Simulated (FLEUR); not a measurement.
# Magnetic state of 1 ML Cr on Cu(001), 2 substrate layers from several starts, part 3 of 3

Aim: find out whether 1 ML Cr on Cu(001), 2 substrate layers carries moments, and which collinear order costs least.

FLEUR MaX-R8.1; PBEsol; all-electron FLAPW film, Dirac cores, scalar-relativistic bands.

So far. Step 3 (Run 2 (antiferro q=(0,1/2,0) +-)): It lies 222 meV a seeded atom under the first start, and its largest moment is 2.39 μB against 0 μB. Step 4 (Run 3 (antiferro q=(1/2,1/2,0) +-)): It lies 493 meV a seeded atom under the first start, and its largest moment is 2.89 μB against 0 μB.

## 5. Order 4, typed as no spin polarisation

A spinless run gives the zero against which the gain from the moments is read.

The k list default-1 (kpts.xml, not shown) is a Γ-centred 10×10×1 mesh.

inp.xml reads:

```
<?xml version="1.0" encoding="UTF-8" standalone="no"?>
<fleurInput fleurInputVersion="0.39">
   <comment>
      CrCu2
   </comment>
   <calculationSetup>
      <cutoffs Kmax="3.6" Gmax="10.8" GmaxXC="10.8" numbands="0"/>
      <scfLoop itmax="120" minDistance="0.00002" maxIterBroyd="15" imix="Anderson" alpha="0.03" precondParam="0.0" spinf="2.0" sdNocoIR="T"/>
      <coreElectrons ctail="T" frcor="F" kcrel="0" coretail_lmax="0"/>
      <xcFunctional name="PBEs" relativisticCorrections="F"/>
      <magnetism jspins="1"/>
      <soc l_soc="F" theta="0.0" phi="0.0" spav="F"/>
      <expertModes spex="0" secvar="F"/>
      <geometryOptimization l_f="F" forcealpha="1.0" forcemix="BFGS" epsdisp="0.00001" epsforce="0.00001"/>
      <ldaU l_linMix="F" mixParam="0.05" spinf="1.0"/>
   </calculationSetup>
   <cell>
      <bzIntegration valenceElectrons="36.0" mode="hist" fermiSmearingEnergy="0.00293995">
         <kPointListSelection listName="default-1"/>
         <xi:include xmlns:xi="http://www.w3.org/2001/XInclude" href="kpts.xml"> </xi:include>
      </bzIntegration>
      <xi:include xmlns:xi="http://www.w3.org/2001/XInclude" href="sym.xml"> </xi:include>
      <filmLattice scale="1.0" dVac="12.22" dTilda="14.72">
         <bravaisMatrixFilm>
            <row-1>    4.8305009121673983     0.0000000000000000</row-1>
            <row-2>    0.0000000000000000     4.8305009121673983</row-2>
         </bravaisMatrixFilm>
         <vacuumEnergyParameters vacuum="1" spinUp="-.25" spinDown="-.25"/>
         <vacuumEnergyParameters vacuum="2" spinUp="-.25" spinDown="-.25"/>
      </filmLattice>
   </cell>
   <atomSpecies>
      <species name="Copper (Cu)" element="Cu" atomicNumber="29">
         <mtSphere radius="2.29" gridPoints="757" logIncrement="0.016"/>
         <atomicCutoffs lmax="8" lnonsphr="6"/>
         <electronConfig flipSpins="F">
            <coreConfig>(1s1/2) (2s1/2) (2p1/2) (2p3/2) (3s1/2) (3p1/2) (3p3/2)</coreConfig>
            <valenceConfig>(4s1/2) (3d3/2) (3d5/2)</valenceConfig>
            <stateOccupation state="(4s1/2)" spinUp="0.500000" spinDown="0.500000"/>
         </electronConfig>
         <energyParameters s="4" p="4" d="3" f="4"/>
      </species>
      <species name="Chromium (Cr)" element="Cr" atomicNumber="24">
         <mtSphere radius="2.29" gridPoints="757" logIncrement="0.016"/>
         <atomicCutoffs lmax="8" lnonsphr="6"/>
         <electronConfig flipSpins="F">
            <coreConfig>(1s1/2) (2s1/2) (2p1/2) (2p3/2)</coreConfig>
            <valenceConfig>(3s1/2) (3p1/2) (3p3/2) (4s1/2) (3d3/2) (3d5/2)</valenceConfig>
            <stateOccupation state="(4s1/2)" spinUp="0.500000" spinDown="0.500000"/>
            <stateOccupation state="(3d3/2)" spinUp="1.000000" spinDown="1.000000"/>
            <stateOccupation state="(3d5/2)" spinUp="1.500000" spinDown="1.500000"/>
         </electronConfig>
         <energyParameters s="4" p="4" d="3" f="4"/>
         <lo type="SCLO" l="0" n="3" eDeriv="0"/>
         <lo type="SCLO" l="1" n="3" eDeriv="0"/>
      </species>
   </atomSpecies>
   <atomGroups>
      <atomGroup species="Copper (Cu)">
         <filmPos label="                   1">.0000000000 .0000000000 -3.4182191443</filmPos>
         <force calculate="T" relaxXYZ="TTT"/>
      </atomGroup>
      <atomGroup species="Copper (Cu)">
         <filmPos label="                   2">1.000/2.000 1.000/2.000 -.0025302386</filmPos>
         <force calculate="T" relaxXYZ="TTT"/>
      </atomGroup>
      <atomGroup species="Chromium (Cr)">
         <filmPos label="                   3">.0000000000 .0000000000 3.4182191443</filmPos>
         <force calculate="T" relaxXYZ="TTT"/>
      </atomGroup>
   </atomGroups>
   <output dos="F" band="F" slice="F">
      <bandDOS minEnergy="-.5*Htr" maxEnergy="0.5*Htr" sigma="0.015" storeEVData="T"/>
      <plotting iplot="0" polar="F">
         <plot TwoD="T" vec1="  1.0  0.0  0.0" vec2="  0.0  1.0  0.0" vec3="  0.0  0.0  1.0" zero="  0.0  0.0 -0.5" file="plot"/>
      </plotting>
      <moessbauerParams electricFieldGradient="F" isomerShift="F" coreHyperfine="F" valenceHyperfine="F"/>
   </output>
</fleurInput>
```

crystal.txt reads:

```
CrCu2
&input film=T cartesian=F /
2.55619100000  0.00000000000  0.00000000000
0.00000000000  2.55619100000  0.00000000000
0.00000000000  0.00000000000  1.00000000000
1.8897261246
1.0 1.0 1.0

3
29 0.00000000000  0.00000000000  -3.41821914428
29 0.50000000000  0.50000000000  -0.00253023857
24 0.00000000000  0.00000000000  3.41821914428

&kpt div1=10 div2=10 div3=1 gamma=T /
```

The run is started by

```
> OMP_NUM_THREADS=1 inpgen -f crystal.txt > inpgen.log  # inp.xml is then edited as shown
> OMP_NUM_THREADS=1 mpirun -n 4 fleur_MPI > fleur.log
```

The log of the run:

```text
[banner, memory and clock lines left out]
Welcome to FLEUR        (www.flapw.de)
      MaX-Release 8.1          (www.max-centre.eu)

 ========== k-point set info ==========
 Selected k-point list: default-1
 k-point list type: mesh
 0 x 0 x 0
 Number of k points: 24

 [... set-up left out ...]
 Iteration:     1   Distance:      68.69789646 me/bohr^3
 Iteration:     2   Distance:      39.30015128 me/bohr^3
 Iteration:     3   Distance:      28.58316384 me/bohr^3
 Iteration:     4   Distance:      23.39165219 me/bohr^3
 Iteration:     5   Distance:      10.94727584 me/bohr^3
[...]
<FermiEnergy value="-0.1941110558" units="Htr"/>
         [... left out ...]
         <totalEnergy value="    -4357.1325389580" units="Htr">
            <sumOfEigenvalues value="    -2542.1095163869">
               <coreElectrons value="-2517.8133463712"/>
               <valenceElectrons value="-24.2961700157"/>
            </sumOfEigenvalues>
         [... left out ...]
            <freeEnergy value="-4357.1342138862"/>
            <extrapolationTo0K value="-4357.1333764221"/>
         </totalEnergy>
         <densityConvergence units="me/bohr^3">
            <chargeDensity spin="1" distance="0.0000177944"/>
         </densityConvergence>
      </iteration>
```

Run time: 26 s. Hardware: 4 MPI ranks of Intel Xeon Platinum 8488C (Sapphire Rapids), shared host; peak memory 0.28 GiB.

Numbers from this step:

- free energy: -118563.6620 eV
- program's band gap on this mesh (in a metal only a level spacing): 0.09737 eV
- final state: non-magnetic (no spin polarisation)

It ends in the same state without moments as the first start; the 4.4e-4 meV a seeded atom between them is numerical noise.

## 6. The states side by side

Free energies are divided by the number of seeded atoms, so that cells of unlike size compare. Wavevectors q in the names are fractions of the primitive cell's reciprocal vectors.

Orders:

```csv
start,final state,typed order kept,energy over the lowest (meV a seeded atom),largest sphere moment (μB),net moment (μB a primitive cell),mesh matched,CPU time (s)
ferro +,non-magnetic,no,493.1,0,0,yes,475.7
"antiferro q=(0,1/2,0) +-",antiferromagnetic,yes,271.2,2.391,0,yes,740.8
"antiferro q=(1/2,1/2,0) +-",antiferromagnetic,yes,0,2.888,0,yes,622.3
no spin polarisation,non-magnetic,-,493.1,0,0,yes,101.5
```

## 7. What came out

* lowest state found: antiferromagnetic (typed antiferro q=(1/2,1/2,0) +-)
* largest site spin moment: 2.89 μB
* next finished state: antiferromagnetic, 271 meV a seeded atom higher
* energy gained by spin polarisation: 493 meV a seeded atom

In words: The lowest state found is antiferromagnetic, reached from the start antiferro q=(1/2,1/2,0) +-, with moments up to 2.89 μB. The next finished state costs 271 meV a seeded atom. 1 start left the typed pattern (a sign turned, or a seeded moment died or shrank under 0.15 μB), so such an energy belongs to the state reached, not the one typed. This is the lowest of 4 finished starts, no proof of the ground state. A substrate of 2 unrelaxed layers is a model; thickness and relaxation can move these numbers.

[Logs and program files are shortened in this print: banners, set-up blocks, solver, clock and traceback lines can be left out without a mark of their own.]

[Logs are printed without paths, hosts, clocks, repeated set-up lines and the standing remarks that a program may print on its own settings, such as how far it seeks lower states.]

[Hosts, paths, dates, database ids (printed as entryN), source tags and the programs' standing remarks are cut or masked in the printed files.]

[Where a cell is said to come from a database of computed structures, the database is the Materials Project.]
